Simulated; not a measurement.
# Offsets and T(E) for GaN/AlN, part 3 of 4

Wanted: offsets, T(E) and decay with thickness for GaN/AlN. The lead is GaN wurtzite(0001) and the layer set into it AlN wurtzite(0001), on a common net of side 3.22 Å (+0.0 % and +2.9 % against typed lattice constants near PBE's). Layer spacings come from each crystal relaxed along the normal on that net, and the joins take bond lengths estimated from both crystals. The first steps treat the bulk crystals alone.

PBE DFT, plane waves, PAW files (the session's first sound run).

So far. Step 3 (The bulk crystal and its band edges, strain 0.0288 …): The searched edges give 3.47 eV, as on the mesh. Step 5 (Band edges, strain 0, crystal GaN wurtzite(0001)): The searched edges give 1.71 eV, as on the mesh.

## 8. Transmission through the layer, 28 atoms

Level of this step: PBE DFT, plane waves, PAW files; ballistic transmission by layer matching, the first crystal as both leads.

System of this step: GaN (16) / AlN (12). The cell holds 28 atoms: 14 N, 8 Ga and 6 Al. Cell: a = 3.220 Å, b = 3.220 Å, c = 35.762 Å, α = 90.0°, β = 90.0°, γ = 120.0°. Regions: 0: GaN, 16 atoms (8 N and 8 Ga); 1: AlN, 12 atoms (6 N and 6 Al). The structure's axis is c.

A thicker layer on the same net, with the same lead.

input.yaml

```yaml
crystal:
  lattice:
    - [3.22, 0.0, 0.0]
    - [-1.61, 2.7886018002, 0.0]
    - [0.0, 0.0, 35.7615549267]
  atoms:
    - { symbol: "N", position: [0.3333333333, 0.6666666667, 0.0] }
    - { symbol: Ga, position: [0.6666666667, 0.3333333333, 0.0180391911] }
    - { symbol: "N", position: [0.6666666667, 0.3333333333, 0.0732824136] }
    - { symbol: Ga, position: [0.3333333333, 0.6666666667, 0.0913216048] }
    - { symbol: "N", position: [0.3333333333, 0.6666666667, 0.1465648273] }
    - { symbol: Ga, position: [0.6666666667, 0.3333333333, 0.1646040184] }
    - { symbol: "N", position: [0.6666666667, 0.3333333333, 0.2198472409] }
    - { symbol: Ga, position: [0.3333333333, 0.6666666667, 0.2378864321] }
    - { symbol: "N", position: [0.3333333333, 0.6666666667, 0.2931296546] }
    - { symbol: Ga, position: [0.6666666667, 0.3333333333, 0.3111688457] }
    - { symbol: "N", position: [0.6666666667, 0.3333333333, 0.3664120682] }
    - { symbol: Ga, position: [0.3333333333, 0.6666666667, 0.3844512594] }
    - { symbol: "N", position: [0.3333333333, 0.6666666667, 0.4396944819] }
    - { symbol: Ga, position: [0.6666666667, 0.3333333333, 0.457733673] }
    - { symbol: "N", position: [0.6666666667, 0.3333333333, 0.5129768955] }
    - { symbol: Ga, position: [0.3333333333, 0.6666666667, 0.5310160867] }
    - { symbol: "N", position: [0.3333333333, 0.6666666667, 0.5856341651] }
    - { symbol: Al, position: [0.6666666667, 0.3333333333, 0.6008776424] }
    - { symbol: "N", position: [0.6666666667, 0.3333333333, 0.6545909469] }
    - { symbol: Al, position: [0.3333333333, 0.6666666667, 0.6698344242] }
    - { symbol: "N", position: [0.3333333333, 0.6666666667, 0.7235477287] }
    - { symbol: Al, position: [0.6666666667, 0.3333333333, 0.738791206] }
    - { symbol: "N", position: [0.6666666667, 0.3333333333, 0.7925045105] }
    - { symbol: Al, position: [0.3333333333, 0.6666666667, 0.8077479878] }
    - { symbol: "N", position: [0.3333333333, 0.6666666667, 0.8614612923] }
    - { symbol: Al, position: [0.6666666667, 0.3333333333, 0.8767047697] }
    - { symbol: "N", position: [0.6666666667, 0.3333333333, 0.9304180741] }
    - { symbol: Al, position: [0.3333333333, 0.6666666667, 0.9456615515] }
kpoints:
  mp_grid: { grid: [12, 12, 1] }
scf:
  occupations: { method: fixed }
  max_iter: 120
hamiltonian:
  xc: pbe
output:
  eigenvalues: true
  dos: { projected: true, e_range: [-5, 7], de: 0.05 }
  transmission:
    leads: [[6, 10]]
    kpoints: [[0.0, 0.0]]
    e_range: [-1.5, 3.7]
    de: 0.07
  write_potential: true
  write_density: true
  volumetric_format: npy
checkpoint:
  write: b12.run
  compress: false
  write_wavefunctions: false
```

Run with:

```sh
dft run input.yaml --threads 4 --pin off --max-ram 10240MiB --backend cpu --events-out ev --progress --plain --runs-dir out
```

Numbers of over 12 decimals in the logs are rounded to 6 here.

Output:

```text
[...]
Crystal: 28 atoms, lattice volume = 321.114 Å³
Basis set: ecut = 420 eV, 6371 PW (Γ)
Bands: 124, of which v1, the nominal top of the filled ones, is band 96 counted from 1 (95 counted from 0)
Symmetry: 6 space group operations
[...]
k-points: 19 of 144 (time reversal used)
[...]
SCF iter   1: F=—  HF=-38888.528680 eV  |F-HF|=—  |Δ(HF+E_count)|=         —  Δρ=1.24e-3  dr2=7.11e-2  ethr=1.77e-3  ⟨swp⟩=4.8  Hψ=7860  notcnv=0  defer=484
[...]
SCF iter   8: F=-38888.516684 eV  HF=-38888.516684 eV  |F-HF|=5.70e-9  |Δ(HF+E_count)|=   9.38e-8  Δρ=2.93e-6  dr2=3.37e-8  ethr=5.21e-11  ⟨swp⟩=13.7  Hψ=11810  notcnv=0
SCF 1 converged in 8 iterations: F = -38888.516684 eV  dr2 = 3.37e-8
[...]
transmission: 7 of 50 steps passed
transmission: 11 of 50 steps passed
[...]
transmission: 50 of 50 steps passed
SCF converged after 8 iterations
Free energy (F): -38888.516684 eV
[...]
Internal energy: -38888.516684 eV  (E = F + TS)
E sigma→0 (E₀):  -38888.516684 eV
Fermi energy:    8.992164 eV
[...]
--- Band table (eV; the first three rows and the last of 19) ---
  k-point 0: bands = [... 92 lower, 8.6321, 8.6321, 8.9922, 8.9922, 10.1064, 10.8924, 11.3844, 11.8222, ... 24 higher]
  k-point 1: bands = [... 92 lower, 8.5450, 8.5917, 8.6595, 8.9192, 10.5698, 11.2806, 11.7616, 12.1653, ... 24 higher]
  k-point 2: bands = [... 92 lower, 8.2002, 8.3182, 8.5024, 8.7195, 11.3670, 11.9779, 12.4322, 12.7754, ... 24 higher]
  k-point 18: bands = [... 92 lower, 6.9878, 7.0056, 7.5727, 7.5855, 12.8633, 13.4720, 13.8188, 14.1487, ... 24 higher]
--- Transmission ---
  basis      : 85 plane waves across, 50 finite elements along
  points     : 1, as listed
[...]
channels       : 0.000000e0 a spin
[...]
slowest decay  : 0.1088 /Å at (0.0000, 0.0000)
  junction   : crystal 0 to crystal 0, 14.41 to 44.93 Å
    transmission   : 0.000000e0 a spin
[...]
```

The job ended after 13 s (4 threads of Intel Xeon 6975P-C (Granite Rapids), shared host; peak memory 1.4 GiB; 50 s of CPU time).

The run converged, but its result is set aside: the leads' potential steps by 603 meV from one period to the next, far too much for a lead.

## 9. Aligning the bands

This step: Band offsets by the line-up of averaged potentials, PBE DFT, plane waves, PAW files.

The middles of both crystals in the thickest stack are taken as bulk-like. The averaged potential there ties each bulk run's band edges to one scale.

align.yaml

```yaml
offset:
  left: { bulk: { run: GaN.run }, window: [5.671, 12.652], period: 5.2414 }
  right: { bulk: { run: AlN.run }, window: [24.65, 29.589], period: 4.932 }
  interface: { run: b12.run, axis: 3 }
```

Run with:

```sh
dft align-bands align.yaml -- --threads 4 --pin off
```

Output:

```text
valence offset -0.641 eV, conduction offset +1.120 eV (right less left)
  left: levels by pbe on the potential of pbe; from 5.67 to 12.65 Å its average varies by 0.6307 eV and climbs by -0.6307; the bulk's density to 0.00 %
  right: levels by pbe on the potential of pbe; from 24.65 to 29.59 Å its average varies by 0.6752 eV and climbs by +0.6752; the bulk's density to 0.00 %
  line-up -0.1392 eV
  of the cell's run: the potential's macroscopic average varies by 0.6307 eV from 5.671 to 12.652 Å, more than 0.03 eV: the crystal is too thin there to have an interior, or the window reaches out of it, or the period is not the layers'; the potential's macroscopic average varies by 0.6752 eV from 24.650 to 29.589 Å, more than 0.03 eV: the crystal is too thin there to have an interior, or the window reaches out of it, or the period is not the layers'
```

Elapsed: 2 s, on 4 threads.

This step gave:

| Item | Value |
| --- | --- |
| valence-band offset | -0.6407 eV |
| conduction-band offset | 1.120 eV |
| line-up of the mean potentials | -0.1392 eV |
| climb of the potential across the left window | -0.6307 eV |
| climb of the potential across the right window | 0.6752 eV |

The valence offset is -0.64 eV. The program warns that the averaged potential varies by up to 0.68 eV inside a window, over its limit of 0.03 eV, so these middles are not quite bulk-like. The climbs have opposite signs, a built-in field, so the offset depends on where the windows lie. By hand: the valence edge lies +4.116 eV from the mean potential in the first crystal and +3.615 eV in the second, and the means differ by -0.139 eV across the join, so the offset is (+3.615) − (+4.116) + (-0.139) = -0.641 eV.

## 10. The alignment as a diagram

This step: Band alignment, PBE DFT, plane waves, PAW files.

No new run: the edges on one scale.

The band alignment (eV, zero at the valence edge of the left side):

|  | conduction bottom | valence top |
| --- | --- | --- |
| GaN (PBE) | 1.71 | 0.00 |
| AlN (PBE) | 2.83 | -0.64 |

## 11. Relaxing the interfaces

This step: PBE DFT, plane waves, PAW files.

The stack is relaxed at a fixed cell, since the spacings at the joins were only estimated. The total length stays as laid. The atoms in the middle of the lead are held.

input.yaml, as its differences from that of step 8:

```diff
@@ -41,16 +41,7 @@
   xc: pbe
+relax:
+  f_tol: 0.03
+  max_steps: 40
+  constraints: [{ sites: [4, 5, 6, 7, 8, 9, 10, 11] }]
 output:
-  eigenvalues: true
-  dos: { projected: true, e_range: [-5, 7], de: 0.05 }
-  transmission:
-    leads: [[6, 10]]
-    kpoints: [[0.0, 0.0]]
-    e_range: [-1.5, 3.7]
-    de: 0.07
-  write_potential: true
-  write_density: true
-  volumetric_format: npy
-checkpoint:
-  write: b12.run
-  compress: false
-  write_wavefunctions: false
+  forces: true
```

Run with:

```sh
dft run input.yaml --threads 4 --pin off --max-ram 10240MiB --backend cpu --events-out ev --progress --plain --runs-dir out
```

Output:

```text
[...]
Crystal: 28 atoms, lattice volume = 321.114 Å³
Basis set: ecut = 420 eV, 6371 PW (Γ), exchange–correlation on 48×48×480 points (8 copies of the dense FFT grid, shifted against one another)
Bands: 124, of which v1, the nominal top of the filled ones, is band 96 counted from 1 (95 counted from 0)
Symmetry: 6 space group operations
[...]
k-points: 19 of 144 (time reversal used)
[...]
SCF iter   1: F=—  HF=-38888.528430 eV  |F-HF|=—  |Δ(HF+E_count)|=         —  Δρ=1.24e-3  dr2=7.15e-2  ethr=1.77e-3  ⟨swp⟩=4.9  Hψ=7649  notcnv=0  defer=484
[...]
SCF iter   6: F=-38888.516580 eV  HF=-38888.516579 eV  |F-HF|=5.29e-7  |Δ(HF+E_count)|=   3.57e-6  Δρ=2.48e-5  dr2=1.26e-6  ethr=4.62e-9  ⟨swp⟩=2.0  Hψ=7537  notcnv=0
SCF 1 converged in 6 iterations: F = -38888.516580 eV  dr2 = 1.26e-6
[...]
relax step   1: F+E_penalty+E_count = -38888.51657985 eV  Δ(F+E_penalty+E_count) = +0.000e0 eV  max|allowed force component| = 5.902e-1 eV/Å  Δτ_max = 0.0000 Å  (6 SCF iters, dr2 threshold 2.25e-5 eV, accepted)
[...]
SCF iter   5: F=-38888.545522 eV  HF=-38888.545527 eV  |F-HF|=5.70e-6  |Δ(HF+E_count)|=   4.71e-6  Δρ=4.43e-5  dr2=5.06e-6  ethr=1.13e-8  ⟨swp⟩=4.0  Hψ=7713  notcnv=0
SCF 2 converged in 5 iterations: F = -38888.545522 eV  dr2 = 5.06e-6
relax step   2: F+E_penalty+E_count = -38888.54552155 eV  Δ(F+E_penalty+E_count) = -2.894e-2 eV  max|allowed force component| = 2.819e-1 eV/Å  Δτ_max = 0.0351 Å  (5 SCF iters, dr2 threshold 2.18e-5 eV, accepted)
SCF iter   1: F=—  HF=-38888.554973 eV  |F-HF|=—  |Δ(HF+E_count)|=         —  Δρ=1.48e-3  dr2=8.52e-3  ethr=4.29e-5  ⟨swp⟩=3.5  Hψ=4574  notcnv=0  defer=418
[...]
SCF iter   5: F=-38888.553032 eV  HF=-38888.553034 eV  |F-HF|=1.80e-6  |Δ(HF+E_count)|=   2.26e-6  Δρ=3.01e-5  dr2=2.64e-6  ethr=2.59e-9  ⟨swp⟩=4.1  Hψ=7710  notcnv=0
SCF 3 converged in 5 iterations: F = -38888.553032 eV  dr2 = 2.64e-6
relax step   3: F+E_penalty+E_count = -38888.55303227 eV  Δ(F+E_penalty+E_count) = -7.511e-3 eV  max|allowed force component| = 3.533e-2 eV/Å  Δτ_max = 0.0230 Å  (5 SCF iters, dr2 threshold 4.97e-6 eV, accepted)
SCF iter   1: F=—  HF=-38888.553518 eV  |F-HF|=—  |Δ(HF+E_count)|=         —  Δρ=1.71e-4  dr2=4.77e-5  ethr=3.00e-7  ⟨swp⟩=2.1  Hψ=4472  notcnv=0  defer=418
[...]
SCF iter   5: F=-38888.553128 eV  HF=-38888.553128 eV  |F-HF|=1.60e-8  |Δ(HF+E_count)|=   1.15e-8  Δρ=2.99e-6  dr2=3.22e-8  ethr=5.21e-11  ⟨swp⟩=4.0  Hψ=7678  notcnv=0
SCF 4 converged in 5 iterations: F = -38888.553128 eV  dr2 = 3.22e-8
relax step   4: F+E_penalty+E_count = -38888.55312770 eV  Δ(F+E_penalty+E_count) = -9.543e-5 eV  max|allowed force component| = 1.189e-2 eV/Å  Δτ_max = 0.0018 Å  (5 SCF iters, accepted)
SCF converged after 5 iterations
Free energy (F): -38888.553128 eV
[...]
Internal energy: -38888.553128 eV  (E = F + TS)
E sigma→0 (E₀):  -38888.553128 eV
Fermi energy:    8.637196 eV
[...]
--- Forces (eV/Å), atoms counted from 1 ---
  atom   1  N      0.00000000    -0.00000000    -0.00453927
  atom   2  Ga     0.00000000     0.00000000     0.01017005
  atom   3  N     -0.00000000     0.00000000    -0.01188947
  atom   4  Ga     0.00000000    -0.00000000     0.00951336
  atom   5  N      0.00000000    -0.00000000     0.15578273
  atom   6  Ga     0.00000000     0.00000000    -0.18582282
  atom   7  N      0.00000000     0.00000000     0.18623253
  atom   8  Ga     0.00000000    -0.00000000    -0.18642587
  atom   9  N      0.00000000    -0.00000000     0.18639267
  atom  10  Ga     0.00000000     0.00000000    -0.18745634
  atom  11  N      0.00000000     0.00000000     0.18522646
  atom  12  Ga     0.00000000    -0.00000000    -0.15470896
  atom  13  N      0.00000000    -0.00000000    -0.00864707
  atom  14  Ga     0.00000000     0.00000000     0.00872258
  atom  15  N      0.00000000     0.00000000    -0.00829776
  atom  16  Ga     0.00000000    -0.00000000     0.00736972
  atom  17  N      0.00000000    -0.00000000    -0.00530082
  atom  18  Al     0.00000000     0.00000000     0.00297873
  atom  19  N      0.00000000     0.00000000    -0.00207589
  atom  20  Al     0.00000000    -0.00000000     0.00164326
  atom  21  N      0.00000000     0.00000000    -0.00255484
  atom  22  Al     0.00000000     0.00000000     0.00231090
  atom  23  N      0.00000000    -0.00000000    -0.00239414
  atom  24  Al    -0.00000000    -0.00000000     0.00256452
  atom  25  N      0.00000000    -0.00000000    -0.00243164
  atom  26  Al     0.00000000     0.00000000     0.00224023
  atom  27  N      0.00000000     0.00000000    -0.00217927
  atom  28  Al     0.00000000    -0.00000000     0.00356607
  max |Σ_I F_I| component: 1.04e-5 eV/Å
--- Relaxed structure (4 steps of the walk, 4 accepted, 0 SCFs on fresh bases) ---
  F+E_penalty+E_count = -38888.55312770 eV   max|allowed force component| = 1.189e-2 eV/Å
  atoms:
    - { symbol: N, position: [0.333333, 0.666667, 0.000288814] }
    - { symbol: Ga, position: [0.666667, 0.333333, 0.018239] }
    - { symbol: N, position: [0.666667, 0.333333, 0.073600] }
    - { symbol: Ga, position: [0.333333, 0.666667, 0.091233] }
    - { symbol: N, position: [0.333333, 0.666667, 0.1465648273] }
    - { symbol: Ga, position: [0.666667, 0.333333, 0.1646040184] }
    - { symbol: N, position: [0.666667, 0.333333, 0.2198472409] }
    - { symbol: Ga, position: [0.333333, 0.666667, 0.237886] }
    - { symbol: N, position: [0.333333, 0.666667, 0.2931296546] }
    - { symbol: Ga, position: [0.666667, 0.333333, 0.3111688457] }
    - { symbol: N, position: [0.666667, 0.333333, 0.366412] }
    - { symbol: Ga, position: [0.333333, 0.666667, 0.384451] }
    - { symbol: N, position: [0.333333, 0.666667, 0.439818] }
    - { symbol: Ga, position: [0.666667, 0.333333, 0.457450] }
    - { symbol: N, position: [0.666667, 0.333333, 0.512837] }
    - { symbol: Ga, position: [0.333333, 0.666667, 0.530569] }
    - { symbol: N, position: [0.333333, 0.666667, 0.586072] }
    - { symbol: Al, position: [0.666667, 0.333333, 0.601622] }
    - { symbol: N, position: [0.666667, 0.333333, 0.654913] }
    - { symbol: Al, position: [0.333333, 0.666667, 0.670736] }
    - { symbol: N, position: [0.333333, 0.666667, 0.723981] }
    - { symbol: Al, position: [0.666667, 0.333333, 0.739795] }
    - { symbol: N, position: [0.666667, 0.333333, 0.793040] }
    - { symbol: Al, position: [0.333333, 0.666667, 0.808856] }
    - { symbol: N, position: [0.333333, 0.666667, 0.862099] }
    - { symbol: Al, position: [0.666667, 0.333333, 0.877919] }
    - { symbol: N, position: [0.666667, 0.333333, 0.931164] }
    - { symbol: Al, position: [0.333333, 0.666667, 0.946940] }
```

Run time: 22 s. Hardware: 4 threads; peak memory 1.3 GiB; 87 s of CPU time.

Relaxation path:

```
step  energy less that of the first step (eV)  largest force component (eV/Å)
   1                                   0.0000                          0.5902
   2                                  -0.0289                          0.2819
   3                                  -0.0365                          0.0353
   4                                  -0.0365                          0.0119
```

The run keeps the 6 symmetry operations that it works with, so distortions that break them were not tested.

The atoms that moved most (Å):

```
atom     dx     dy     dz  length
Al28  0.000  0.000  0.046   0.046
Al26  0.000  0.000  0.043   0.043
Al24  0.000  0.000  0.040   0.040
Al22  0.000  0.000  0.036   0.036
Al20  0.000  0.000  0.032   0.032
 N27  0.000  0.000  0.027   0.027
Al18  0.000  0.000  0.027   0.027
 N25  0.000  0.000  0.023   0.023
```

Final coordinates:

```xyz
28
Lattice="3.2200 0.0000 0.0000 -1.6100 2.7886 0.0000 0.0000 0.0000 35.7616" Properties=species:S:1:pos:R:3 pbc="T T T"
N     0.0000    1.8591    0.0103
Ga    1.6100    0.9295    0.6522
N     1.6100    0.9295    2.6321
Ga    0.0000    1.8591    3.2626
N     0.0000    1.8591    5.2414
Ga    1.6100    0.9295    5.8865
N     1.6100    0.9295    7.8621
Ga    0.0000    1.8591    8.5072
N     0.0000    1.8591   10.4828
Ga    1.6100    0.9295   11.1279
N     1.6100    0.9295   13.1035
Ga    0.0000    1.8591   13.7486
N     0.0000    1.8591   15.7286
Ga    1.6100    0.9295   16.3591
N     1.6100    0.9295   18.3399
Ga    0.0000    1.8591   18.9740
N     0.0000    1.8591   20.9588
Al    1.6100    0.9295   21.5150
N     1.6100    0.9295   23.4207
Al    0.0000    1.8591   23.9865
N     0.0000    1.8591   25.8907
Al    1.6100    0.9295   26.4562
N     1.6100    0.9295   28.3603
Al    0.0000    1.8591   28.9259
N     0.0000    1.8591   30.8300
Al    1.6100    0.9295   31.3957
N     1.6100    0.9295   33.2999
Al    0.0000    1.8591   33.8640
```

Numbers from this step:

| Item | Value |
| --- | --- |
| free energy | -38888.5531 eV |
| Fermi energy | 8.637 eV |

The largest force component on a free atom ends at 0.012 eV/Å.

(Part 3 of 4 ends here.)

[Logs are printed without paths, hosts, clocks, repeated set-up lines and the standing remarks that a program may print on its own settings, such as how far it seeks lower states.]

[Hosts, paths, dates, database ids (printed as entryN), source tags and the programs' standing remarks are cut or masked in the printed files.]
